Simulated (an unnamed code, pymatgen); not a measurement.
**SrB4Au3: diffraction from a script**

Aim: the powder lines of SrB4Au3, from the structure by a short script. A made-up structure: cell and coordinates come from a PBE relaxation of a made-up starting structure.

Library: pymatgen 2026.9.24; kinematic powder X-ray diffraction, neutral independent atoms without anomalous dispersion, Lorentz-polarisation factor of an unpolarised beam without monochromator.

## Run 1: X-rays of λ = 0.7749 Å

Contents of sample.cif:

```cif
data_sample
_cell_length_a 4.30292
_cell_length_b 4.30292
_cell_length_c 6.46661
_cell_angle_alpha 90.0000
_cell_angle_beta 90.0000
_cell_angle_gamma 90.0000
_space_group_name_H-M_alt 'P4/mmm'
_space_group_IT_number 123
loop_
_space_group_symop_operation_xyz
  'x,y,z'
  '-x,-y,-z'
  '-y,x,z'
  'y,-x,-z'
  '-x,-y,z'
  'x,y,-z'
  'y,-x,z'
  '-y,x,-z'
  'x,-y,-z'
  '-x,y,z'
  '-y,-x,-z'
  'y,x,z'
  '-x,y,-z'
  'x,-y,z'
  'y,x,-z'
  '-y,-x,z'
loop_
_atom_site_label
_atom_site_type_symbol
_atom_site_fract_x
_atom_site_fract_y
_atom_site_fract_z
_atom_site_occupancy
  Au1 Au 0.000000 0.000000 0.000000 1
  Au2 Au 0.500000 0.500000 0.74890 1
  Sr1 Sr 0.000000 0.000000 0.500000 1
  B1 B 0.500000 0.000000 0.86554 1
```

run.py:

```python
from pymatgen.analysis.diffraction.xrd import XRDCalculator
from pymatgen.core import Structure

s = Structure.from_file("sample.cif")
print(s.composition.formula, "|", len(s), "sites | density %.3f g/cm^3" % s.density)
calc = XRDCalculator(wavelength=0.7749, debye_waller_factors={"Au": 0.35, "Sr": 0.46, "B": 0.72})
pat = calc.get_pattern(s, two_theta_range=(1, 35))
from math import pi
print("  2theta        Q        d        I  hkl")
for tt, d, i, hkls in zip(pat.x, pat.d_hkls, pat.y, pat.hkls):
    if i >= 1:
        print(f"{tt:8.3f} {2 * pi / d:8.4f} {d:8.4f} {i:8.2f}  " + " ".join("(" + " ".join(map(str, h["hkl"])) + ")x%d" % h["multiplicity"] for h in hkls))
```

```console
$ python run.py
```

```text
Sr1 B4 Au3 | 8 sites | density 10.010 g/cm^3
  2theta        Q        d        I  hkl
   6.870   0.9716   6.4666     8.03  (0 0 1)x2
  10.332   1.4602   4.3029     4.28  (1 0 0)x4
  12.418   1.7539   3.5823     5.97  (1 0 1)x8
  13.765   1.9433   3.2333     1.21  (0 0 2)x2
  14.632   2.0651   3.0426    68.10  (1 1 0)x4
  16.180   2.2822   2.7531     1.83  (1 1 1)x8
  17.241   2.4307   2.5849   100.00  (1 0 2)x8
  20.141   2.8356   2.2158     1.65  (1 1 2)x8
  20.750   2.9204   2.1515    33.19  (2 0 0)x4
  21.881   3.0778   2.0414     1.85  (2 0 1)x8
  23.195   3.2602   1.9272     1.04  (1 0 3)x8
  23.231   3.2651   1.9243     1.21  (2 1 0)x8
  24.253   3.4066   1.8444     2.25  (2 1 1)x16
  24.985   3.5079   1.7912     1.04  (2 0 2)x8
  25.451   3.5723   1.7589     1.49  (1 1 3)x8
  27.101   3.7997   1.6536    56.74  (2 1 2)x16
  27.733   3.8865   1.6167     6.15  (0 0 4)x2
  29.509   4.1301   1.5213    11.75  (2 2 0)x4
  31.494   4.4011   1.4276    19.09  (1 1 4)x8
  33.087   4.6176   1.3607    14.17  (3 1 0)x8
  34.377   4.7923   1.3111    13.45  (3 0 2)x8
  34.889   4.8615   1.2924    11.94  (2 0 4)x8
```

It took 1.4 s on 4 threads of Arm Neoverse V1, with other jobs on the host, peak memory 0.19 GiB.

22 lines are printed; the strongest is 102 at 17.24° (d = 2.585 Å).

**Reading.** The cell of run 1 is tetragonal, P4/mmm. In the true structure no condition holds for general hkl: the lattice is primitive. The space group sets no further condition on zones or rows. Absences alone leave P4, P-4, P4/m, P422, P4mm, P-42m, P-4m2 and P4/mmm; intensities must choose among them.

[Logs are printed without paths, hosts, clocks, repeated set-up lines and the standing remarks that a program may print on its own settings, such as how far it seeks lower states.]

[A formula made up here can match a known compound.]
